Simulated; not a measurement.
# AlN/LiF: band offsets and transmission through a thin layer

Aim: the band alignment of AlN/LiF and what a thin layer of the second crystal passes. The lead is AlN rock salt(001) and the layer set into it LiF rock salt(001), on a common net of side 2.878 Å (+0.0 % and +0.0 % against typed lattice constants near PBE's). Layer spacings come from each crystal relaxed along the normal on that net, and the joins take the mean spacing. The first steps treat the bulk crystals alone. r2SCAN has lattice constants of its own, so the true strain differs.

Calculated with an electronic-structure code; r2SCAN DFT, plane waves, PAW files, in the first sound run; inputs show where later runs differ.

The structure was built from a prototype and need not be the compound's stable phase.

## Step 1: Set-up

Symmetry: Fm-3m, No. 225, cubic system. The conventional cell has a = 4.070 Å, b = 4.070 Å, c = 4.070 Å, α = 90.00°, β = 90.00°, γ = 90.00°. Nearest to N lie 6 Al at 2.03 to 2.04 Å. Nearest to Al lie 6 N at 2.03 to 2.04 Å. Farther neighbours and most contacts between anions are not listed.

Coordinates:

```cif
data_structure
_symmetry_space_group_name_H-M 'Fm-3m'
_symmetry_Int_Tables_number 225
_cell_length_a 4.0700
_cell_length_b 4.0700
_cell_length_c 4.0700
_cell_angle_alpha 90.000
_cell_angle_beta 90.000
_cell_angle_gamma 90.000
_cell_volume 67.42
loop_
_atom_site_label
_atom_site_type_symbol
_atom_site_symmetry_multiplicity
_atom_site_Wyckoff_symbol
_atom_site_fract_x
_atom_site_fract_y
_atom_site_fract_z
_atom_site_occupancy
N1 N 4 a 0.00000 0.00000 0.00000 1
Al1 Al 4 b 0.00000 0.50000 0.00000 1
```

## Step 2: Relaxing along the normal, crystal AlN rock salt(001)

The crystal is held to the common net and relaxed along the normal.

Contents of input.yaml:

```yaml
crystal:
  lattice:
    - [2.878, 0.0, 0.0]
    - [0.0, 2.878, 0.0]
    - [0.0, 0.0, 4.0699253572]
  atoms:
    - { symbol: "N", position: [0.0, 0.0, 0.0] }
    - { symbol: Al, position: [0.5, 0.5, 0.0] }
    - { symbol: "N", position: [0.5, 0.5, 0.5] }
    - { symbol: Al, position: [0.0, 0.0, 0.5] }
kpoints:
  mp_grid: { grid: [8, 8, 6] }
scf:
  occupations: { method: fixed }
  max_iter: 120
hamiltonian:
  xc: r2scan
output: {}
relax:
  f_tol: 0.01
  max_steps: 40
  cell: { fix: [a, b, angles] }
```

The run is started by

```
$ dft run input.yaml --threads 4 --pin off --max-ram 10240MiB --backend cpu --events-out ev --progress --plain --runs-dir out
```

Numbers of over 12 decimals in the logs are rounded to 6 here.

The log of the run:

```text
Engine: dft, aarch64-unknown-linux-gnu
Pseudopotentials: kind: paw
Pseudopotential: N, paw, valence charge 5, recommended cutoff 500 eV (meta_gga), N.paw
Pseudopotential: Al, paw, valence charge 3, recommended cutoff 500 eV (meta_gga), Al.paw
Functional definition: r2SCAN
  parameter k0 = 0.174
  parameter k1 = 0.065
  parameter a1 = 4.9479
  exchange = r2scan_x(k0 = k0, k1 = k1, a1 = a1)
  correlation = r2scan_c
Crystal: 4 atoms, lattice volume = 33.711 Å³
Basis set: ecut = 500 eV, 855 PW (Γ), exchange–correlation on 96×96×120 points (64 copies of the dense FFT grid, shifted against one another)
Bands: 12, of which v1, the nominal top of the filled ones, is band 8 counted from 1 (7 counted from 0)
Symmetry: 32 space group operations
Space group: I4/mmm (ITA 139), of the structure as read, at distance tolerance 3.2e-5 Å
k-points: 60 of 384
Non-local potential: N, projectors of the file, l = 0: 2, l = 1: 2, l = 2: 1
Non-local potential: Al, projectors of the file, l = 0: 2, l = 1: 2, l = 2: 1
PAW form: soft (Blöchl's): semilocal exchange-correlation on the pseudo side does not see the compensation charge
PAW frozen core: N, regenerated for the run's functional (the file was generated under x = pbe(κ = 0.804, μ = 0.219515), c = pbe(β = 0.066725))
PAW frozen core: Al, regenerated for the run's functional (the file was generated under x = pbe(κ = 0.804, μ = 0.219515), c = pbe(β = 0.066725))
PAW one-centre angular grid: N, 302 points (default); XC on 160 Gauss nodes
PAW one-centre angular grid: Al, 302 points (default); XC on 160 Gauss nodes
Initial density: superposition of atomic densities (neutral atoms: chi_scale 0, normalization atom), corrected by the library's trained network
Initial wavefunctions: pseudopotential atomic-orbital guess
Functional: x = r2scan, c = r2scan; τ floored in thin density (d = 2e-4 eV/Å³)
SCF iter   1: F=—  HF=-1856.021650 eV  |F-HF|=—  |Δ(HF+E_count)|=         —  Δρ=7.61e-3  dr2=2.03e-2  dr2_τ=3.14e-1  ethr=1.77e-3  ⟨swp⟩=5.3  Hψ=4026  notcnv=0  defer=97
preconditioner: auto → none  [insulator: Δε(μ)=5.256 eV  Ē_g=15.583 eV  n_scr=6 (ndim 8)  ℏωp=25.6 eV  f_vac=0.000  ε∞_Penn≈3.7]
SCF iter   2: F=—  HF=-1856.280003 eV  |F-HF|=—  |Δ(HF+E_count)|=   2.58e-1  Δρ=5.43e-3  dr2=6.06e-3  dr2_τ=2.14e-4  ethr=1.27e-4  ⟨swp⟩=3.0  Hψ=1918  notcnv=0  defer=115
SCF iter   3: F=—  HF=-1856.281090 eV  |F-HF|=—  |Δ(HF+E_count)|=   1.09e-3  Δρ=9.13e-4  dr2=2.92e-4  dr2_τ=1.70e-5  ethr=3.79e-5  ⟨swp⟩=2.5  Hψ=1302  notcnv=0  defer=120
SCF iter   4: F=—  HF=-1856.281114 eV  |F-HF|=—  |Δ(HF+E_count)|=   2.33e-5  Δρ=3.53e-4  dr2=4.70e-5  dr2_τ=4.58e-6  ethr=1.83e-6  ⟨swp⟩=2.0  Hψ=1321  notcnv=0  defer=120
SCF iter   5: F=—  HF=-1856.281113 eV  |F-HF|=—  |Δ(HF+E_count)|=   1.01e-6  Δρ=9.14e-5  dr2=3.09e-6  dr2_τ=5.01e-8  ethr=2.93e-7  ⟨swp⟩=2.7  Hψ=1161  notcnv=0  defer=44
SCF iter   6: F=—  HF=-1856.281113 eV  |F-HF|=—  |Δ(HF+E_count)|=   7.20e-9  Δρ=1.79e-5  dr2=1.20e-7  dr2_τ=1.46e-9  ethr=1.93e-8  ⟨swp⟩=2.6  Hψ=1145  notcnv=0  defer=50
SCF iter   7: F=-1856.281113 eV  HF=-1856.281113 eV  |F-HF|=3.09e-11  |Δ(HF+E_count)|=  8.53e-10  Δρ=1.20e-6  dr2=4.98e-10  dr2_τ=1.59e-11  ethr=6.25e-10  ⟨swp⟩=4.0  Hψ=2266  notcnv=0
SCF 1 converged in 7 iterations: F = -1856.281113 eV  dr2 = 4.98e-10
  greatest PAW one-centre occupation: 0.790 electrons in one spin orbital (limit 2), on the N atom at site 2 (counted from 0), in its partial waves of l = 0
relax step   1: F+E_penalty+E_count = -1856.28111279 eV  Δ(F+E_penalty+E_count) = +0.000e0 eV  max|allowed force component| = 6.779e-30 eV/Å  Δτ_max = 0.0000 Å  P = -6.299 GPa  Ω = 33.711 Å³  fix = [a, b, alpha, beta, gamma]  reactions: a -6.300, b -6.300 GPa  (7 SCF iters, dr2 threshold 1.00e-7 eV, accepted)
Crystal: 4 atoms, lattice volume = 33.571 Å³
Initial density: handed on by an earlier stage of this run
Initial wavefunctions: those handed on with the density
iter 1 solved again at ethr=1.96e-6 eV; its pass at ethr=3.10e-3 eV (dr2=3.13e-4 eV) is discarded
SCF iter   1: F=—  HF=-1856.285808 eV  |F-HF|=—  |Δ(HF+E_count)|=         —  Δρ=1.04e-3  dr2=3.26e-4  dr2_τ=2.33e-4  ethr=1.96e-6  ⟨swp⟩=2.2  Hψ=4233  notcnv=0  defer=115
preconditioner: auto → none  [insulator: Δε(μ)=5.295 eV  Ē_g=15.638 eV  n_scr=6 (ndim 8)  ℏωp=25.6 eV  f_vac=0.000  ε∞_Penn≈3.7]
SCF iter   2: F=—  HF=-1856.285858 eV  |F-HF|=—  |Δ(HF+E_count)|=   5.01e-5  Δρ=3.79e-4  dr2=2.88e-5  dr2_τ=7.00e-6  ethr=1.96e-6  ⟨swp⟩=2.0  Hψ=1281  notcnv=0  defer=120
SCF iter   3: F=—  HF=-1856.285856 eV  |F-HF|=—  |Δ(HF+E_count)|=   2.39e-6  Δρ=1.30e-4  dr2=4.43e-6  dr2_τ=4.27e-7  ethr=1.80e-7  ⟨swp⟩=2.0  Hψ=1168  notcnv=0  defer=120
SCF iter   4: F=-1856.285856 eV  HF=-1856.285856 eV  |F-HF|=3.31e-8  |Δ(HF+E_count)|=   1.05e-7  Δρ=2.23e-5  dr2=9.11e-8  dr2_τ=7.64e-9  ethr=2.50e-9  ⟨swp⟩=2.4  Hψ=2732  notcnv=0
SCF 2 converged in 4 iterations: F = -1856.285856 eV  dr2 = 9.11e-8
  greatest PAW one-centre occupation: 0.791 electrons in one spin orbital (limit 2), on the N atom at site 2 (counted from 0), in its partial waves of l = 0
relax step   2: F+E_penalty+E_count = -1856.28585584 eV  Δ(F+E_penalty+E_count) = -4.743e-3 eV  max|allowed force component| = 1.609e-30 eV/Å  Δτ_max = 0.0000 Å  P = -5.240 GPa  Ω = 33.571 Å³  energy of the carried Pulay correction = +2.285e-5 eV  fix = [a, b, alpha, beta, gamma]  reactions: a -5.592, b -5.592 GPa  (4 SCF iters, dr2 threshold 4.00e-7 eV, accepted)
Crystal: 4 atoms, lattice volume = 33.212 Å³
Basis set: ecut = 500 eV, 847 PW (Γ), exchange–correlation on 96×96×120 points (64 copies of the dense FFT grid, shifted against one another)
iter 1 solved again at ethr=1.39e-5 eV; its pass at ethr=3.10e-3 eV (dr2=2.23e-3 eV) is discarded
SCF iter   1: F=—  HF=-1856.290384 eV  |F-HF|=—  |Δ(HF+E_count)|=         —  Δρ=2.79e-3  dr2=2.30e-3  dr2_τ=1.60e-3  ethr=1.39e-5  ⟨swp⟩=1.6  Hψ=4310  notcnv=0  defer=52
automatic band count: iteration 1 solves 11 bands in place of 12: the levels show a gap, and the empty bands left out lie too high to hold charge; the band table lists the bands solved (type scf.n_extra_bands for more)
preconditioner: auto → none  [insulator: Δε(μ)=5.328 eV  Ē_g=15.247 eV  n_scr=6 (ndim 8)  ℏωp=25.8 eV  f_vac=0.000  ε∞_Penn≈3.9]
SCF iter   2: F=—  HF=-1856.290669 eV  |F-HF|=—  |Δ(HF+E_count)|=   2.85e-4  Δρ=1.00e-3  dr2=1.98e-4  dr2_τ=4.96e-5  ethr=1.39e-5  ⟨swp⟩=2.2  Hψ=1254  notcnv=0  defer=60
SCF iter   3: F=—  HF=-1856.290653 eV  |F-HF|=—  |Δ(HF+E_count)|=   1.63e-5  Δρ=3.45e-4  dr2=3.04e-5  dr2_τ=2.98e-6  ethr=1.24e-6  ⟨swp⟩=2.1  Hψ=1134  notcnv=0  defer=20
SCF iter   4: F=—  HF=-1856.290652 eV  |F-HF|=—  |Δ(HF+E_count)|=   1.06e-6  Δρ=5.75e-5  dr2=5.89e-7  dr2_τ=5.09e-8  ethr=1.90e-7  ⟨swp⟩=2.5  Hψ=1164  notcnv=0  defer=27
SCF iter   5: F=-1856.290652 eV  HF=-1856.290652 eV  |F-HF|=2.50e-8  |Δ(HF+E_count)|=   3.10e-9  Δρ=1.24e-5  dr2=5.24e-8  dr2_τ=3.28e-9  ethr=2.50e-9  ⟨swp⟩=4.0  Hψ=2297  notcnv=0
SCF 3 converged in 5 iterations: F = -1856.290652 eV  dr2 = 5.24e-8
relax step   3: F+E_penalty+E_count = -1856.29065198 eV  Δ(F+E_penalty+E_count) = -4.796e-3 eV  max|allowed force component| = 6.878e-30 eV/Å  Δτ_max = 0.0000 Å  P = -2.333 GPa  Ω = 33.212 Å³  energy of the carried Pulay correction = +8.221e-5 eV  fix = [a, b, alpha, beta, gamma]  reactions: a -3.712, b -3.712 GPa  (5 SCF iters, dr2 threshold 4.00e-7 eV, accepted)
[...]
relax step   4: F+E_penalty+E_count = -1856.29068539 eV  Δ(F+E_penalty+E_count) = -3.341e-5 eV  max|allowed force component| = 6.631e-30 eV/Å  Δτ_max = 0.0000 Å  P = -2.575 GPa  Ω = 33.241 Å³  energy of the carried Pulay correction = +7.744e-5 eV  fix = [a, b, alpha, beta, gamma]  reactions: a -3.865, b -3.865 GPa  (3 SCF iters, dr2 threshold 4.00e-7 eV, accepted)
Initial wavefunctions: pseudopotential atomic-orbital guess (no wavefunctions were taken with the density)
iter 1 solved again at ethr=2.20e-8 eV; its pass at ethr=3.10e-3 eV (dr2=3.51e-6 eV) is discarded
SCF iter   1: F=—  HF=-1856.290605 eV  |F-HF|=—  |Δ(HF+E_count)|=         —  Δρ=3.71e-5  dr2=2.08e-7  dr2_τ=5.89e-8  ethr=2.20e-8  ⟨swp⟩=3.0  Hψ=6039  notcnv=0  defer=107
preconditioner: auto → none  [insulator: Δε(μ)=5.303 eV  Ē_g=15.745 eV  n_scr=6 (ndim 8)  ℏωp=25.8 eV  f_vac=0.000  ε∞_Penn≈3.7]
SCF iter   2: F=—  HF=-1856.290606 eV  |F-HF|=—  |Δ(HF+E_count)|=   7.11e-7  Δρ=1.75e-5  dr2=3.51e-8  dr2_τ=4.72e-9  ethr=1.30e-9  ⟨swp⟩=2.4  Hψ=1181  notcnv=0  defer=52
SCF iter   3: F=—  HF=-1856.290606 eV  |F-HF|=—  |Δ(HF+E_count)|=   1.77e-8  Δρ=5.75e-6  dr2=8.93e-9  dr2_τ=2.59e-9  ethr=2.19e-10  ⟨swp⟩=2.0  Hψ=1151  notcnv=0  defer=53
SCF iter   4: F=—  HF=-1856.290606 eV  |F-HF|=—  |Δ(HF+E_count)|=   1.42e-9  Δρ=8.70e-7  dr2=8.11e-11  dr2_τ=1.74e-11  ethr=5.58e-11  ⟨swp⟩=2.0  Hψ=1087  notcnv=0  defer=53
SCF iter   5: F=-1856.290606 eV  HF=-1856.290606 eV  |F-HF|=2.05e-12  |Δ(HF+E_count)|=  1.13e-10  Δρ=1.06e-7  dr2=3.48e-12  dr2_τ=4.24e-13  ethr=1.00e-12  ⟨swp⟩=4.0  Hψ=2391  notcnv=0
SCF 5 converged in 5 iterations: F = -1856.290606 eV  dr2 = 3.48e-12
relax step   5: F+E_penalty+E_count = -1856.29060607 eV  Δ(F+E_penalty+E_count) = +7.932e-5 eV  max|allowed force component| = 7.913e-30 eV/Å  Δτ_max = 0.0000 Å  P = -2.574 GPa  Ω = 33.241 Å³  fix = [a, b, alpha, beta, gamma]  reactions: a -3.863, b -3.863 GPa  stress off target by 4.67e-3 GPa on what of the cell is left free  SCF on the basis re-selected at this cell (its energy is not comparable with the rows above)  (5 SCF iters)
basis re-selected at this cell: Δ(F+E_penalty+E_count) = +7.932e-5 eV, ΔP = +0.001 GPa vs the last step (what re-selecting the basis moved, of the pressure what is left beyond the Pulay correction that the steps carried, after the strain that the cell walked since its last selection, with what the two solves' SCF thresholds leave and, on support functions, any second-order correction that the steps lacked; it is no m [...]
SCF converged after 5 iterations
Free energy (F): -1856.290606 eV
Harris-Foulkes:  -1856.290606 eV  (|F-HF|=2.05e-12)
Internal energy: -1856.290606 eV  (E = F + TS)
E sigma→0 (E₀):  -1856.290606 eV
Fermi energy:    10.991566 eV
--- Per-component energies (eV) ---
  E_band       = 69.243013
  E_kinetic    = 327.686517
  E_local      = -341.196282  (includes V_loc(G=0)·N_el)
  E_nonlocal   = 105.951705
  E_hartree    = 126.155517
  E_xc         = -200.257578
  E_vxc        = -242.082844  (∫ρ·V_xc dr)
  E_paw        = -1204.184095  (= ΣΔE_a)
  E_vpaw       = -46.337245  (= ΣTr[D̂ρ^β])
  E_aug_tail   = 0.000036  (compensation charges beyond the density's cutoff)
  E_vtau       = 12.910131  (kinetic-family band-sum trace: ∫τ·v_τ [+ j·A + Jᵃ·Aᵃ] dr)
  E_ewald      = -670.267080
  E_core_change = -0.179345  (= ΣΔE_core)
  E_smearing   = -0.000000  (= −TS)
  E_closure    = 0.000000  (closes the sum)
  Σ components = -1856.290606   (vs F -1856.290606, Δ=0.00e0)
--- Forces (eV/Å), atoms counted from 1 ---
  atom   1  N      0.00000000     0.00000000     0.00000000
  atom   2  Al    -0.00000000     0.00000000     0.00000000
  atom   3  N     -0.00000000     0.00000000     0.00000000
  atom   4  Al    -0.00000000     0.00000000     0.00000000
  max |Σ_I F_I| component: 6.21e-30 eV/Å
--- Stress (GPa, compression-positive) ---
       -3.863395       0.000000      -0.000000
       -0.000000      -3.863395       0.000000
       -0.000000       0.000000       0.004673
  P = ⅓ Tr σ = -2.5740 GPa (-25.740 kbar)
--- Relaxed structure (4 steps of the walk, 4 accepted, 1 SCFs on fresh bases) ---
  F+E_penalty+E_count = -1856.29060607 eV   max|allowed force component| = 7.913e-30 eV/Å   (the final SCF, on the basis selected at the relaxed cell)
  cell:  # Å, volume = 33.2407 Å³
    - [2.878, 0, 0]
    - [0, 2.878, 0]
    - [0, 0, 4.013185]
  atoms:
    - { symbol: N, position: [0, 0, 0] }
    - { symbol: Al, position: [0.500000, 0.500000, 0] }
    - { symbol: N, position: [0.500000, 0.500000, 0.5] }
    - { symbol: Al, position: [0, 0, 0.5] }
```

It took 4.5 s on 4 threads of Arm Neoverse V2, shared host; peak memory 0.4 GiB.

Relaxation path:

```tsv
step	energy less that of the first step (eV)	largest force component (eV/Å)	pressure (GPa)	volume (Å³)
1	0.0000	0.0000	-6.30	33.71
2	-0.0047	0.0000	-5.24	33.57
3	-0.0095	0.0000	-2.33	33.21
4	-0.0096	0.0000	-2.58	33.24
5*	-0.0095	0.0000	-2.57	33.24
```

Relaxation steps marked * repeat the geometry before them on a plane-wave basis chosen anew for their cell, so energy and pressure can jump there.

The run keeps the 32 symmetry operations that it works with, so distortions that break them were not tested.

```tsv
cell as run	before	after	change
a (Å)	2.878	2.878	+0.0 %
b (Å)	2.878	2.878	+0.0 %
c (Å)	4.070	4.013	-1.4 %
volume (Å³/atom)	8.43	8.31	-1.4 %
```

The relaxed structure:

```cif
data_structure
_symmetry_space_group_name_H-M 'P 1'
_symmetry_Int_Tables_number 1
_cell_length_a 2.8780
_cell_length_b 2.8780
_cell_length_c 4.0132
_cell_angle_alpha 90.000
_cell_angle_beta 90.000
_cell_angle_gamma 90.000
_cell_volume 33.24
loop_
_atom_site_label
_atom_site_type_symbol
_atom_site_fract_x
_atom_site_fract_y
_atom_site_fract_z
_atom_site_occupancy
N1 N 0.00000 0.00000 0.00000 1
Al2 Al 0.50000 0.50000 0.00000 1
N3 N 0.50000 0.50000 0.50000 1
Al4 Al 0.00000 0.00000 0.50000 1
```

This step gave:

| Property | Result |
| --- | --- |
| free energy | -1856.2906 eV |
| Fermi energy | 10.99 eV |
| pressure | -2.574 GPa |

The cell shrank by 1.4 % in volume.

## Step 3: Band edges, crystal AlN rock salt(001)

The band edges of this cell are searched, off the mesh as well.

input.yaml: that of step 2 with these lines changed.

```diff
@@ -4,3 +4,3 @@
     - [0.0, 2.878, 0.0]
-    - [0.0, 0.0, 4.0699253572]
+    - [0.0, 0.0, 4.0131845362]
   atoms:
@@ -12,2 +12,3 @@
   mp_grid: { grid: [8, 8, 6] }
+  band_path: { path: [VBM, CBM], npoints: 24 }
 scf:
@@ -17,6 +18,7 @@
   xc: r2scan
-output: {}
-relax:
-  f_tol: 0.01
-  max_steps: 40
-  cell: { fix: [a, b, angles] }
+output:
+  eigenvalues: true
+checkpoint:
+  write: AlN.run
+  compress: false
+  write_wavefunctions: false
```

The log of the run:

```text
[...]
Crystal: 4 atoms, lattice volume = 33.241 Å³
Basis set: ecut = 500 eV, 855 PW (Γ), exchange–correlation on 96×96×120 points (64 copies of the dense FFT grid, shifted against one another)
Bands: 12, of which v1, the nominal top of the filled ones, is band 8 counted from 1 (7 counted from 0)
Symmetry: 32 space group operations
[...]
k-points: 60 of 384
[...]
SCF iter   1: F=—  HF=-1856.026246 eV  |F-HF|=—  |Δ(HF+E_count)|=         —  Δρ=7.51e-3  dr2=1.91e-2  dr2_τ=3.27e-1  ethr=1.77e-3  ⟨swp⟩=5.4  Hψ=4061  notcnv=0  defer=97
[...]
SCF iter   7: F=-1856.290606 eV  HF=-1856.290606 eV  |F-HF|=1.21e-10  |Δ(HF+E_count)|=  5.24e-10  Δρ=1.34e-6  dr2=5.55e-10  dr2_τ=9.93e-12  ethr=6.25e-10  ⟨swp⟩=4.7  Hψ=3197  notcnv=0
SCF 1 converged in 7 iterations: F = -1856.290606 eV  dr2 = 5.55e-10
[...]
NSCF: frozen V_eff on 40 k-points
[...]
SCF converged after 7 iterations
Free energy (F): -1856.290606 eV
[...]
Internal energy: -1856.290606 eV  (E = F + TS)
E sigma→0 (E₀):  -1856.290606 eV
Fermi energy:    10.991552 eV
[...]
--- Band table (eV; the first three rows and the last of 60) ---
  k-point 0: bands = [... 4 lower, 8.0086, 10.8845, 10.9916, 10.9916, 16.2948, 16.8890, 17.3354, 23.7938]
  k-point 1: bands = [... 4 lower, 8.1581, 10.2047, 10.7118, 10.7118, 16.7547, 17.1449, 17.9881, 22.8042]
  k-point 2: bands = [... 4 lower, 8.5914, 8.7105, 10.0345, 10.0345, 17.9084, 18.0240, 19.2569, 20.8598]
  k-point 59: bands = [... 4 lower, 5.1988, 5.1988, 6.9338, 6.9338, 20.0048, 20.0048, 22.6907, 22.6907]
```

Elapsed: 2.9 s, on 4 threads; peak memory 0.35 GiB; 8.5 s of CPU time.

Numbers from this step:

```
gap on the k-mesh   : 5.303 eV
gap on path         : 5.303 eV, by band count; negative where bands overlap
edge places on path : 0, 0 1/A along the path
```

Levels at VBM (eV): -7.49, -2.98, -2.98, -0.11, 0.00, 0.00, 5.30, 5.90, 6.34.

The searched edges give 5.30 eV, as on the mesh.

(Continued in part 2 of 5.)

[Logs are printed without paths, hosts, clocks, repeated set-up lines and the standing remarks that a program may print on its own settings, such as how far it seeks lower states.]

[Hosts, paths, dates, database ids (printed as entryN), source tags and the programs' standing remarks are cut or masked in the printed files.]
